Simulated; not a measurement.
**Collinear magnetic orders of Au/1 ML Co on Au(111), fcc site, 2 substrate layers**

Does Au/1 ML Co on Au(111), fcc site, 2 substrate layers prefer parallel or opposed moments?

Main program and level: unnamed code; LDA; plane-wave spin-polarised DFT, collinear, PAW, relaxation of atoms; PAW set soft_1.

**1. Starting point**

The cell holds 4 atoms: 3 Au and 1 Co. Its edges and angles: a = 2.878 Å, b = 2.878 Å, c = 20.578 Å, α = 90.0°, β = 90.0°, γ = 120.0°. pseudomorphic film on the measured substrate lattice, hard-sphere layer spacings, unrelaxed, 14 A of vacuum. Vacuum lies along c.

**2. Coarse relaxation**

The atoms that the input leaves free are moved downhill until their forces fall under the threshold; the cell stays fixed.

input.yaml reads:

```yaml
crystal:
  lattice:
    - [2.877925, 0.0, 0.0]
    - [-1.438962, 2.492356, 0.0]
    - [0.0, 0.0, 20.578149]
  atoms:
    - { symbol: Au, position: [0.0, 0.0, 0.340167] }
    - { symbol: Au, position: [0.666667, 0.333333, 0.454356] }
    - { symbol: Co, position: [0.333333, 0.666667, 0.557095], spin: 2.0 }
    - { symbol: Au, position: [0.0, 0.0, 0.659833] }
magnetization:
  spin_polarized: true
kpoints:
  mp_grid: { grid: [12, 12, 1] }
hamiltonian:
  xc: lda
  pseudopotentials: { kind: paw, paw: { folder: soft_1 }, xc_functional: pbe }
scf:
  occupations: { method: fermi_dirac, width: 0.05 }
  lower_state_search: "off"
relax:
  adjacent_minimum: "off"
  f_tol: 0.05
  max_steps: 40
```

Started as:

```
> dft run input.yaml --threads 4 --pin off --max-ram 8192MiB --backend cpu --events-out ev --progress --plain --runs-dir out
```

Numbers of over 12 decimals in the logs are rounded to 6 here.

The program printed:

```text
Warning: the atoms were moved onto the symmetric positions of the space group found under crystal.symmetry.tolerance 1.0e-5 (fractional; no operation is sought that the atoms, as they stand in a round, miss by more than twice it, and no atom is moved by as much as it), and the run uses the moved positions. Before a round's move an operation carried an atom to 2.88e-6 Å from where it should land, the largest such dist [...]
Engine: dft, aarch64-unknown-linux-gnu
Pseudopotentials: kind: paw
Pseudopotential: Au, paw, valence charge 19, recommended cutoff 420 eV (normal), soft_1/Au.paw
Pseudopotential: Co, paw, valence charge 17, recommended cutoff 420 eV (normal), soft_1/Co.paw
Functional definition: SPW92
  exchange = slater_x
  correlation = pw_c
Crystal: 4 atoms, lattice volume = 147.603 Å³
Basis set: ecut = 420 eV, 2901 PW (Γ)
Bands: 46, of which v1, the nominal top of the filled ones, is band 37 counted from 1 (36 counted from 0)
Symmetry: 6 space group operations
Space group: P3m1 (ITA 156), of the structure as read, at distance tolerance 5.3e-5 Å
Magnetic group: BNS 156.49 (UNI 1279), of the structure as read, at distance tolerance 5.3e-5 Å
k-points: 19 of 144 (time reversal used)
Non-local potential: Au, projectors of the file, l = 0: 3, l = 1: 2, l = 2: 2, l = 3: 1
Non-local potential: Co, projectors of the file, l = 0: 3, l = 1: 2, l = 2: 3, l = 3: 1
PAW form: soft (Blöchl's): semilocal exchange-correlation on the pseudo side does not see the compensation charge
PAW frozen core: Au, regenerated for the run's functional, and the local potential with it (the file was generated under x = pbe(κ = 0.804, μ = 0.219515), c = pbe(β = 0.066725))
PAW frozen core: Co, regenerated for the run's functional, and the local potential with it (the file was generated under x = pbe(κ = 0.804, μ = 0.219515), c = pbe(β = 0.066725))
PAW one-centre angular grid: Au, 590 points (default); XC on 64 Gauss nodes
PAW one-centre angular grid: Co, 590 points (default); XC on 64 Gauss nodes
Initial density: superposition of atomic densities (neutral atoms: chi_scale 0, normalization atom)
Starting moments: Σ|m| = 2 μB on 1 of 4 sites
Initial wavefunctions: pseudopotential atomic-orbital guess
Functional: x = slater, c = lda
SCF iter   1: F=—  HF=-43666.626092 eV  |F-HF|=—  |Δ(HF+E_count)|=         —  Δρ=1.62e-1 (↑5.32e-2 ↓1.62e-1)  dr2=1.27e2  dr2_m=5.49e0  M=0.085 μB ∫|m|=0.301 μB  β_m=0.30  ethr=3.10e-3  ⟨swp⟩=8.2  Hψ=7706  notcnv=0  defer=15
preconditioner: auto → LDOS  [metal: Δε(μ)=0.027 eV  Ē_g=8.426 eV  σ=0.050 eV  W_gap=0.13  n_scr=14 (ndim 8)  ℏωp=19.8 eV  f_vac=0.521  D(μ)=2.76/eV (n_scr^D=12)]
spin=Collinear: LDOS preconditioning applied to the charge; magnetization (m = ρ↑ − ρ↓) channel mixes plain (no charge-response kernel on spin).
SCF iter   2: F=—  HF=-43660.581102 eV  |F-HF|=—  |Δ(HF+E_count)|=    6.04e0  Δρ=5.24e-2 (↑1.39e-2 ↓5.24e-2)  dr2=5.68e0  dr2_m=6.72e-1  M=1.858 μB ∫|m|=2.006 μB  β_m=1.00  ethr=3.10e-3  ⟨swp⟩=3.2  Hψ=3594  notcnv=0  defer=78
SCF iter   3: F=—  HF=-43659.912919 eV  |F-HF|=—  |Δ(HF+E_count)|=   6.68e-1  Δρ=1.51e-2 (↑8.04e-3 ↓1.51e-2)  dr2=7.96e-1  dr2_m=8.00e-2  M=1.548 μB ∫|m|=1.792 μB  β_m=0.30  ethr=3.10e-3  ⟨swp⟩=2.1  Hψ=2575  notcnv=0  defer=75
SCF iter   4: F=—  HF=-43659.917022 eV  |F-HF|=—  |Δ(HF+E_count)|=   4.10e-3  Δρ=3.63e-3 (↑3.63e-3 ↓3.56e-3)  dr2=1.09e-1  dr2_m=5.38e-4  M=1.715 μB ∫|m|=1.916 μB  β_m=1.00  ethr=1.08e-3  ⟨swp⟩=1.8  Hψ=2075  notcnv=0  defer=75
SCF iter   5: F=—  HF=-43659.948009 eV  |F-HF|=—  |Δ(HF+E_count)|=   3.10e-2  Δρ=2.15e-3 (↑2.15e-3 ↓1.35e-3)  dr2=2.43e-2  dr2_m=5.30e-4  M=1.727 μB ∫|m|=1.926 μB  β_m=1.00  ethr=1.47e-4  ⟨swp⟩=2.6  Hψ=2910  notcnv=0  defer=77
[...]
SCF iter  18: F=—  HF=-43659.997659 eV  |F-HF|=—  |Δ(HF+E_count)|=   1.71e-4  Δρ=8.76e-4 (↑4.92e-4 ↓8.76e-4)  dr2=3.01e-4  dr2_m=6.09e-4  M=1.850 μB ∫|m|=2.051 μB  β_m=0.79  ethr=4.75e-7  ⟨swp⟩=2.2  Hψ=3113  notcnv=0  defer=76
SCF iter  19: F=—  HF=-43659.997906 eV  |F-HF|=—  |Δ(HF+E_count)|=   2.47e-4  Δρ=3.56e-4 (↑2.47e-4 ↓3.56e-4)  dr2=3.23e-4  dr2_m=2.79e-5  M=1.848 μB ∫|m|=2.048 μB  β_m=0.70  ethr=4.07e-7  ⟨swp⟩=2.3  Hψ=2915  notcnv=0  defer=77
iter 20 did not close the SCF: its close was put off for the exchange–correlation potential of the local minority spin (scf_convergence_deferred on its scf_iter line)
SCF iter  20: F=-43659.997905 eV  HF=-43659.997926 eV  |F-HF|=2.06e-5  |Δ(HF+E_count)|=   1.93e-5  Δρ=7.52e-5 (↑5.31e-5 ↓7.52e-5)  dr2=2.61e-5  dr2_m=7.26e-7  M=1.843 μB ∫|m|=2.043 μB  β_m=0.61  ethr=8.45e-8  ⟨swp⟩=3.1  Hψ=7050  notcnv=0
iter 21 did not close the SCF: its close was put off for an unfilled level that stood over its bar (scf_convergence_deferred on its scf_iter line)
SCF iter  21: F=-43659.997922 eV  HF=-43659.997924 eV  |F-HF|=1.86e-6  |Δ(HF+E_count)|=   1.85e-6  Δρ=3.02e-5 (↑1.96e-5 ↓3.02e-5)  dr2=2.00e-6  dr2_m=8.90e-8  M=1.843 μB ∫|m|=2.042 μB  β_m=0.56  ethr=3.52e-8  ⟨swp⟩=2.2  Hψ=5611  notcnv=0
iter 22 did not close the SCF: its close was put off for an unfilled level that stood over its bar (scf_convergence_deferred on its scf_iter line)
SCF iter  22: F=-43659.997924 eV  HF=-43659.997924 eV  |F-HF|=8.09e-8  |Δ(HF+E_count)|=   2.37e-7  Δρ=5.38e-6 (↑4.96e-6 ↓5.38e-6)  dr2=9.94e-8  dr2_m=5.20e-9  M=1.843 μB ∫|m|=2.042 μB  β_m=0.64  ethr=2.70e-9  ⟨swp⟩=1.8  Hψ=4873  notcnv=0
SCF iter  23: F=-43659.997924 eV  HF=-43659.997924 eV  |F-HF|=1.37e-9  |Δ(HF+E_count)|=   1.25e-9  Δρ=1.44e-6 (↑6.69e-7 ↓1.44e-6)  dr2=2.47e-9  dr2_m=9.77e-10  M=1.843 μB ∫|m|=2.042 μB  ethr=1.34e-10  ⟨swp⟩=1.0  Hψ=4346  notcnv=0
SCF 1 converged in 23 iterations: F = -43659.997924 eV  dr2 = 2.47e-9
[...]
relax step   1: F+E_penalty+E_count = -43659.99792365 eV  Δ(F+E_penalty+E_count) = +0.000e0 eV  max|allowed force component| = 6.617e-1 eV/Å  Δτ_max = 0.0000 Å  (23 SCF iters, dr2 threshold 6.25e-5 eV, accepted)
[...]
relax step   2: F+E_penalty+E_count = -43660.09372172 eV  Δ(F+E_penalty+E_count) = -9.580e-2 eV  max|allowed force component| = 1.084e-1 eV/Å  Δτ_max = 0.1916 Å  (9 SCF iters, dr2 threshold 2.74e-5 eV, accepted)
[...]
relax step   4: F+E_penalty+E_count = -43660.09726717 eV  Δ(F+E_penalty+E_count) = -4.857e-4 eV  max|allowed force component| = 1.930e-3 eV/Å  Δτ_max = 0.0102 Å  (6 SCF iters, accepted)
SCF converged after 6 iterations
Magnetization: 1.9007 μB (37.9503 up, 36.0497 down)
Absolute magnetization: 2.0576 μB (∫|ρ↑−ρ↓|, with the PAW one-centre terms)
Spin contamination: 0.0915 ħ² per cell (⟨S²⟩ above its minimum at these occupations)
Per-site moments (μB) at R_I (Å): [(0.000655862, 1.183140), (0.059187, 1.066100), (1.837754, 1.066100), (0.036647, 1.068820)]
Free energy (F): -43660.097267 eV
Harris-Foulkes:  -43660.097267 eV  (|F-HF|=8.22e-8)
Internal energy: -43660.065299 eV  (E = F + TS)
E sigma→0 (E₀):  -43660.081283 eV
Entropy (-TS):   -0.031968 eV (-7.992 meV/atom)
Fermi energy:    5.257956 eV
--- Per-component energies (eV) ---
  E_band       = -1957.313236
  E_kinetic    = 2024.430559
  E_local      = -92573.905620  (includes V_loc(G=0)·N_el)
  E_nonlocal   = 757.019083
  E_hartree    = 45249.811173
  E_xc         = -731.602028
  E_vxc        = -899.056862  (∫ρ·V_xc dr)
  E_paw        = -29854.251831  (= ΣΔE_a)
  E_vpaw       = -1765.450367  (= ΣTr[D̂ρ^β])
  E_aug_tail   = 0.004557  (compensation charges beyond the density's cutoff)
  E_ewald      = 31466.442319
  E_core_change = 1.986489  (= ΣΔE_core)
  E_smearing   = -0.031968  (= −TS)
  E_closure    = 0.000000  (closes the sum)
  Σ components = -43660.097267   (vs F -43660.097267, Δ=0.00e0)
--- Forces (eV/Å), atoms counted from 1 ---
  atom   1  Au    -0.00000000    -0.00000000     0.00143630
  atom   2  Au     0.00000000     0.00000000    -0.00075786
  atom   3  Co     0.00000000     0.00000000    -0.00197028
  atom   4  Au     0.00000000    -0.00000000     0.00113181
  max |Σ_I F_I| component: 1.60e-4 eV/Å
--- Relaxed structure (4 steps of the walk, 4 accepted, 0 SCFs on fresh bases) ---
  F+E_penalty+E_count = -43660.09726717 eV   max|allowed force component| = 1.930e-3 eV/Å
  atoms:
    - { symbol: Au, position: [0, -2.7698949375604864e-18, 0.345401] }
    - { symbol: Au, position: [0.666667, 0.333333, 0.459013] }
    - { symbol: Co, position: [0.333333, 0.666667, 0.555211] }
    - { symbol: Au, position: [0, 4.237063791221521e-18, 0.651827] }
```

It took 24 s on 4 threads of Arm Neoverse V2, shared host; peak memory 0.53 GiB.

The steps of the relaxation:

```tsv
step	energy less that of the first step (eV)	largest force component (eV/Å)
1	0.0000	0.6617
2	-0.0958	0.1084
3	-0.0989	0.0707
4	-0.0993	0.0019
```

Forces are held to the 6 operations that the run works with; a distortion that breaks them can't arise in this run.

The atoms that moved most (Å):

```tsv
atom	dx	dy	dz	length
Au4	0.000	0.000	-0.165	0.165
Au1	0.000	0.000	0.108	0.108
Au2	0.000	0.000	0.096	0.096
Co3	0.000	0.000	-0.039	0.039
```

Final coordinates:

```xyz
4
Lattice="2.8779 0.0000 0.0000 -1.4390 2.4924 0.0000 0.0000 0.0000 20.5781" Properties=species:S:1:pos:R:3
Au    0.0000    0.0000    7.1077
Au    1.4390    0.8308    9.4456
Co    0.0000    1.6616   11.4252
Au    0.0000    0.0000   13.4134
```

The relaxation ends 25 meV an atom lower, with a largest force component of 0.0019 eV/Å.

**3. Relaxation**

Starting from the last geometry, the atoms are relaxed further.

input.yaml, the sections that differ from step 2:

```yaml
crystal:
  lattice:
    - [2.87792491, -2.9e-07, 0.0]
    - [-1.4389622, 2.49235622, 0.0]
    - [0.0, 0.0, 20.578149]
  atoms:
    - { symbol: Au, position: [0.0, 0.0, 0.3454008] }
    - { symbol: Au, position: [0.66666667, 0.33333333, 0.45901251] }
    - { symbol: Co, position: [0.33333333, 0.66666667, 0.55521075], spin: 2.0 }
    - { symbol: Au, position: [0.0, 0.0, 0.65182693] }
kpoints:
  mp_grid: { grid: [18, 18, 1] }
relax:
  adjacent_minimum: "off"
  f_tol: 0.01
  max_steps: 60
# magnetization, hamiltonian, scf: as in step 2
```

The program printed:

```text
[...]
Crystal: 4 atoms, lattice volume = 147.603 Å³
Basis set: ecut = 420 eV, 2901 PW (Γ)
Bands: 46, of which v1, the nominal top of the filled ones, is band 37 counted from 1 (36 counted from 0)
Symmetry: 6 space group operations
[...]
k-points: 37 of 324 (time reversal used)
[...]
Starting moments: Σ|m| = 2 μB on 1 of 4 sites
[...]
SCF iter   1: F=—  HF=-43666.875248 eV  |F-HF|=—  |Δ(HF+E_count)|=         —  Δρ=1.61e-1 (↑5.23e-2 ↓1.61e-1)  dr2=1.27e2  dr2_m=5.37e0  M=0.188 μB ∫|m|=0.308 μB  β_m=0.30  ethr=3.10e-3  ⟨swp⟩=8.8  Hψ=15438  notcnv=0  defer=33
[...]
SCF iter   8: F=—  HF=-43660.062764 eV  |F-HF|=—  |Δ(HF+E_count)|=   2.42e-2  Δρ=1.40e-3 (↑8.08e-4 ↓1.40e-3)  dr2=1.01e-2  dr2_m=1.49e-4  M=1.838 μB ∫|m|=1.963 μB  β_m=0.30  ethr=9.10e-6  ⟨swp⟩=2.0  Hψ=5945  notcnv=0  defer=164
[...]
spin-set hold released at iteration 8 (site moments contracting): the magnetisation degrees of freedom join the quasi-Newton model from the next iteration; the mixer history was flushed
SCF iter   9: F=—  HF=-43660.075419 eV  |F-HF|=—  |Δ(HF+E_count)|=   1.27e-2  Δρ=1.05e-3 (↑1.05e-3 ↓3.94e-4)  dr2=1.56e-3  dr2_m=6.36e-4  M=1.858 μB ∫|m|=1.986 μB  β_m=0.65  ethr=9.10e-6  ⟨swp⟩=2.0  Hψ=5251  notcnv=0  defer=163
[...]
SCF iter  18: F=-43660.090663 eV  HF=-43660.090663 eV  |F-HF|=6.40e-10  |Δ(HF+E_count)|=   5.85e-9  Δρ=5.44e-7 (↑3.23e-7 ↓5.44e-7)  dr2=5.18e-10  dr2_m=1.46e-10  M=1.908 μB ∫|m|=2.054 μB  ethr=1.96e-11  ⟨swp⟩=1.0  Hψ=8526  notcnv=0
SCF 1 converged in 18 iterations: F = -43660.090663 eV  dr2 = 5.18e-10
[...]
relax step   1: F+E_penalty+E_count = -43660.09066326 eV  Δ(F+E_penalty+E_count) = +0.000e0 eV  max|allowed force component| = 2.931e-2 eV/Å  Δτ_max = 0.0000 Å  (18 SCF iters, dr2 threshold 2.50e-6 eV, accepted)
[...]
relax step   2: F+E_penalty+E_count = -43660.09066215 eV  Δ(F+E_penalty+E_count) = +1.105e-6 eV  max|allowed force component| = 1.971e-2 eV/Å  Δτ_max = 0.0052 Å  (6 SCF iters, rejected (line search))
[...]
relax step   4: F+E_penalty+E_count = -43660.09066284 eV  Δ(F+E_penalty+E_count) = +4.069e-7 eV  max|allowed force component| = 1.942e-2 eV/Å  Δτ_max = 0.0052 Å  (6 SCF iters, rejected (line search))
[...]
relax step   5: F+E_penalty+E_count = -43660.09070725 eV  Δ(F+E_penalty+E_count) = -4.400e-5 eV  max|allowed force component| = 9.729e-4 eV/Å  Δτ_max = 0.0020 Å  (6 SCF iters, accepted)
SCF converged after 6 iterations
Magnetization: 1.9071 μB (37.9536 up, 36.0464 down)
Absolute magnetization: 2.0542 μB (∫|ρ↑−ρ↓|, with the PAW one-centre terms)
[...]
Per-site moments (μB) at R_I (Å): [(0.00436656, 1.181873), (0.055556, 1.066772), (1.832259, 1.066772), (0.040762, 1.068824)]
Free energy (F): -43660.090707 eV
[...]
Internal energy: -43660.055913 eV  (E = F + TS)
E sigma→0 (E₀):  -43660.073310 eV
Entropy (-TS):   -0.034794 eV (-8.699 meV/atom)
Fermi energy:    5.247974 eV
[...]
--- Forces (eV/Å), atoms counted from 1 ---
  atom   1  Au    -0.00000000    -0.00000000    -0.00020796
  atom   2  Au    -0.00000000     0.00000000    -0.00034227
  atom   3  Co    -0.00000000     0.00000000     0.00096356
  atom   4  Au     0.00000000    -0.00000000    -0.00045056
  max |Σ_I F_I| component: 3.72e-5 eV/Å
--- Relaxed structure (5 steps of the walk, 3 accepted, 0 SCFs on fresh bases) ---
  F+E_penalty+E_count = -43660.09070725 eV   max|allowed force component| = 9.729e-4 eV/Å
  atoms:
    - { symbol: Au, position: [0, 0, 0.345486] }
    - { symbol: Au, position: [0.666667, 0.333333, 0.458915] }
    - { symbol: Co, position: [0.333333, 0.666667, 0.555216] }
    - { symbol: Au, position: [0, 0, 0.651833] }
```

Elapsed: 47 s, on 4 threads; peak memory 0.66 GiB.

Hardly anything moved in the relaxation; the energy changed by under 0.2 meV an atom.

(Continued in part 2 of 2.)

[Logs and program files are shortened in this print: banners, set-up blocks, solver, clock and traceback lines can be left out without a mark of their own.]

[Logs are printed without paths, hosts, clocks, repeated set-up lines and the standing remarks that a program may print on its own settings, such as how far it seeks lower states.]

[Hosts, paths, dates, database ids (printed as entryN), source tags and the programs' standing remarks are cut or masked in the printed files.]

[Where a cell is said to come from a database of computed structures, the database is the Materials Project.]
